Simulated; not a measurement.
# GeCl2 monolayer (1T): following an unstable mode, part 3 of 3

Aim: this structure of GeCl2 monolayer (1T) is to be tested for unstable modes, and one is followed downhill.

DFT PBE, scalar-relativistic, plane waves, PAW; PAW set soft_1.

So far. Step 4 (The mode frozen in, largest atomic shift 0.14 Å): The energy, extrapolated to zero smearing, is -2.54 meV/atom against the undistorted cell. Step 5 (Energy along the mode, all amplitudes (two of the runs …): The lowest of the steps tried is at 0.14 Å, 2.54 meV/atom below the parent; the bottom of the well need not coincide with a step.

### Step 6. Relaxing from the distorted cell (continued)

ELF in the bc plane at fractional x = 0.667, with atoms of Ge and Cl within 0.2 Å of it. It is the smooth field of the valence electrons, not physical close to the nuclei.

Values, 13 rows by 16 columns, each cell a mean:
```
0.00 0.00 0.00 0.00 0.00 0.00 0.00 0.00 0.00 0.00 0.00 0.00 0.00 0.00 0.00 0.00
0.00 0.00 0.00 0.00 0.00 0.00 0.00 0.00 0.00 0.00 0.00 0.00 0.00 0.00 0.00 0.00
0.00 0.00 0.00 0.00 0.00 0.00 0.00 0.00 0.00 0.00 0.00 0.00 0.00 0.00 0.00 0.00
0.00 0.00 0.00 0.00 0.00 0.00 0.00 0.00 0.00 0.00 0.00 0.00 0.00 0.00 0.00 0.00
0.00 0.00 0.00 0.00 0.00 0.00 0.00 0.00 0.00 0.00 0.00 0.00 0.00 0.00 0.00 0.00
0.00 0.00 0.00 0.00 0.00 0.00 0.00 0.00 0.00 0.00 0.00 0.00 0.00 0.00 0.00 0.00
0.00 0.00 0.01 0.03 0.04 0.02 0.00 0.00 0.00 0.00 0.00 0.00 0.02 0.04 0.05 0.03
0.19 0.04 0.45 0.71 0.72 0.62 0.18 0.01 0.02 0.03 0.06 0.10 0.54 0.71 0.68 0.65
0.38 0.37 0.36 0.35 0.39 0.37 0.35 0.35 0.31 0.40 0.45 0.44 0.35 0.33 0.35 0.35
0.70 0.73 0.67 0.27 0.03 0.38 0.71 0.66 0.71 0.36 0.07 0.05 0.02 0.02 0.02 0.35
0.03 0.04 0.02 0.00 0.00 0.01 0.04 0.05 0.03 0.01 0.00 0.00 0.00 0.00 0.00 0.01
0.00 0.00 0.00 0.00 0.00 0.00 0.00 0.00 0.00 0.00 0.00 0.00 0.00 0.00 0.00 0.00
0.00 0.00 0.00 0.00 0.00 0.00 0.00 0.00 0.00 0.00 0.00 0.00 0.00 0.00 0.00 0.00
```
Columns run along b (10.4 Å), rows up along c (29.2 Å). Atoms in or near the plane, at fractional coordinates: Ge at (0.67, 0.34), Cl at (0.88, 0.40), Cl at (0.46, 0.29).

Valence density in the bc plane at fractional x = 0.667, with atoms of Ge and Cl within 0.2 Å of it. It is the smooth field of the valence electrons, not physical close to the nuclei.

Values in units of 1e0 e/Å³, 13 rows by 16 columns, each cell a mean:
```
0.0 0.0 0.0 0.0 0.0 0.0 0.0 0.0 0.0 0.0 0.0 0.0 0.0 0.0 0.0 0.0
0.0 0.0 0.0 0.0 0.0 0.0 0.0 0.0 0.0 0.0 0.0 0.0 0.0 0.0 0.0 0.0
0.0 0.0 0.0 0.0 0.0 0.0 0.0 0.0 0.0 0.0 0.0 0.0 0.0 0.0 0.0 0.0
0.0 0.0 0.0 0.0 0.0 0.0 0.0 0.0 0.0 0.0 0.0 0.0 0.0 0.0 0.0 0.0
0.0 0.0 0.0 0.0 0.0 0.0 0.0 0.0 0.0 0.0 0.0 0.0 0.0 0.0 0.0 0.0
0.0 0.0 0.0 0.0 0.0 0.0 0.0 0.0 0.0 0.0 0.0 0.0 0.0 0.0 0.0 0.0
0.0 0.0 0.0 0.0 0.0 0.0 0.0 0.0 0.0 0.0 0.0 0.0 0.0 0.0 0.0 0.0
0.0 0.0 0.1 0.6 0.8 0.3 0.0 0.0 0.0 0.0 0.0 0.0 0.2 0.8 0.9 0.4
0.3 0.4 0.2 0.3 0.4 0.3 0.3 0.4 0.3 0.5 7.7 3.8 0.3 0.3 0.4 0.2
0.5 0.8 0.4 0.1 0.0 0.1 0.7 0.9 0.6 0.1 0.0 0.0 0.0 0.0 0.0 0.1
0.0 0.0 0.0 0.0 0.0 0.0 0.0 0.0 0.0 0.0 0.0 0.0 0.0 0.0 0.0 0.0
0.0 0.0 0.0 0.0 0.0 0.0 0.0 0.0 0.0 0.0 0.0 0.0 0.0 0.0 0.0 0.0
0.0 0.0 0.0 0.0 0.0 0.0 0.0 0.0 0.0 0.0 0.0 0.0 0.0 0.0 0.0 0.0
```
Columns run along b (10.4 Å), rows up along c (29.2 Å). Atoms in or near the plane, at fractional coordinates: Ge at (0.67, 0.34), Cl at (0.88, 0.40), Cl at (0.46, 0.29).

The distorted start has space group P-1; the relaxation ends in P-1.

### Step 7. The new phase in its own primitive cell

The relaxed structure is symmetrised, reduced to its primitive cell and relaxed tightly, as its phonons need.

input.yaml reads:

```yaml
crystal:
  lattice:
    - [4.140352218, -0.0711280475, 0.0]
    - [1.8853800209, 10.2130227595, 0.0]
    - [0.0, 0.0, 29.2]
  atoms:
    - { symbol: Ge, position: [-0.0384049589, -0.0034969944, 0.3449626179] }
    - { symbol: Ge, position: [0.3717382923, 0.3368303277, 0.339968889] }
    - { symbol: Ge, position: [0.6666666667, 0.6666666667, 0.3424657534] }
    - { symbol: Cl, position: [0.7899720937, 0.249838811, 0.3927318769] }
    - { symbol: Cl, position: [0.2214720664, 0.5490567097, 0.3887378789] }
    - { symbol: Cl, position: [0.6248948155, 0.8781023395, 0.3952381728] }
    - { symbol: Cl, position: [0.5433612396, 0.0834945224, 0.2921996299] }
    - { symbol: Cl, position: [0.7084385179, 0.4552309938, 0.289693334] }
    - { symbol: Cl, position: [0.1118612669, 0.7842766236, 0.296193628] }
  periodic: [true, true, false]
kpoints:
  mp_grid: { grid: [6, 4, 1] }
hamiltonian:
  xc: pbe
  pseudopotentials: { kind: paw, paw: { folder: soft_1 } }
scf:
  occupations: { method: fixed }
output:
  forces: true
  stress: true
  eigenvalues: true
relax:
  adjacent_minimum: "off"
  f_tol: 0.001
  max_steps: 60
  cell: { stress_2d_tol: 0.002 }
```

Run with:

```sh
dft run input.yaml --threads 8 --pin off --max-ram 16384MiB --backend cpu --events-out ev --progress --plain --runs-dir out
```

Numbers of over 12 decimals in the logs are rounded to 6 here.

The log of the run:

```text
[...]
Crystal: 9 atoms, lattice volume = 1238.653 Å³
Basis set: ecut = 420 eV, 24133 PW (Γ), exchange–correlation on 60×144×400 points (8 copies of the dense FFT grid, shifted against one another)
Bands: 51, of which v1, the nominal top of the filled ones, is band 42 counted from 1 (41 counted from 0)
Symmetry: 2 space group operations
[...]
k-points: 14 of 24
[...]
- { symbol: Ge, position: [0.371685, 0.336852, 0.339964] }
    - { symbol: Ge, position: [0.666667, 0.666667, 0.342466] }
    - { symbol: Cl, position: [0.789914, 0.249844, 0.392718] }
    - { symbol: Cl, position: [0.221470, 0.549090, 0.388736] }
    - { symbol: Cl, position: [0.625027, 0.878064, 0.395253] }
    - { symbol: Cl, position: [0.543419, 0.083489, 0.292214] }
    - { symbol: Cl, position: [0.708306, 0.455269, 0.289678] }
    - { symbol: Cl, position: [0.111864, 0.784243, 0.296195] }
[key lines of the parts left out:]
SCF converged after 11 iterations
Free energy (F): -19368.973557 eV
Fermi energy:    -7.010213 eV
P = ½ c Tr σ = -0.0000 N/m
```

Run time: 30 s. Hardware: 8 threads of Arm Neoverse V2, shared host; peak memory 3.3 GiB.

Little changed from the start: no atom moved by 0.005 Å and no cell edge by 0.1 %.

Numbers from this step:

```
gap on the k-mesh  : 2.653 eV
direct gap on mesh : 2.994 eV
```

The largest force component left is 0.61 meV/Å, within the tolerances set.

### Step 8. The phases reached

The phases reached along the modes that were followed are set side by side.

Energies are those of the first relaxation, on the mesh of the frozen mode; space group, volume and gap are those of the last relaxation. Phases, by row:

| mode frozen in | space group | energy from parent (meV/atom) | volume (Å³/atom) | gap on mesh (eV) | lowest zone-centre optical mode (cm⁻¹) | largest shift (Å) |
| --- | --- | --- | --- | --- | --- | --- |
| parent | P-3m1 | 0 | 130.8 | 2.619 | – | – |
| q = (0.333, 0.333, 0), 86i cm⁻¹ | P-3 | -25.51 | 139.8 | 2.932 | – | 0.51 |
| q = (0, 0.333, 0), 69i cm⁻¹ | P-1 | -8.89 | 137.6 | 2.653 | – | 0.46 |

### Step 9. Results

- unstable mode of the parent: q = (0, 0.333, 0), 69i cm⁻¹
- depth at the lowest point sampled: 2.54 meV/atom
- largest atomic shift at that point: 0.14 Å
- space group reached (within 0.01 Å): P-1
- energy gained over the parent (first relaxation, on the mesh of the frozen mode): 8.89 meV/atom
- area per atom, phase reached: 4.71 Å²
- gap on the k-mesh, phase reached: 2.65 eV

In words: Along this mode the structure falls into P-1, 8.89 meV/atom below the parent. At the parent's cell the well is 2.543 meV/atom deep on the steps tried, with its lowest point at a shift of 0.14 Å. Relaxing atoms and cell changes the gain by +6.35 meV/atom against the lowest step (energies at zero smearing). Most of the total comes from this relaxation. The modes of the phase reached were not computed on this path. Of the 2 patterns followed to their end from this parent, this one ends 16.6 meV/atom above the lowest, P-3. Each path keeps the symmetry of its pattern, so a lower phase may lie along a pattern not tried. In a sheet or slab the interpolated bending branch near Γ is rough, since the rotational sum rule isn't imposed. The starting cell was built on a prototype and not taken from a measurement.

[Logs are printed without paths, hosts, clocks, repeated set-up lines and the standing remarks that a program may print on its own settings, such as how far it seeks lower states.]

[Hosts, paths, dates, database ids (printed as entryN), source tags and the programs' standing remarks are cut or masked in the printed files.]
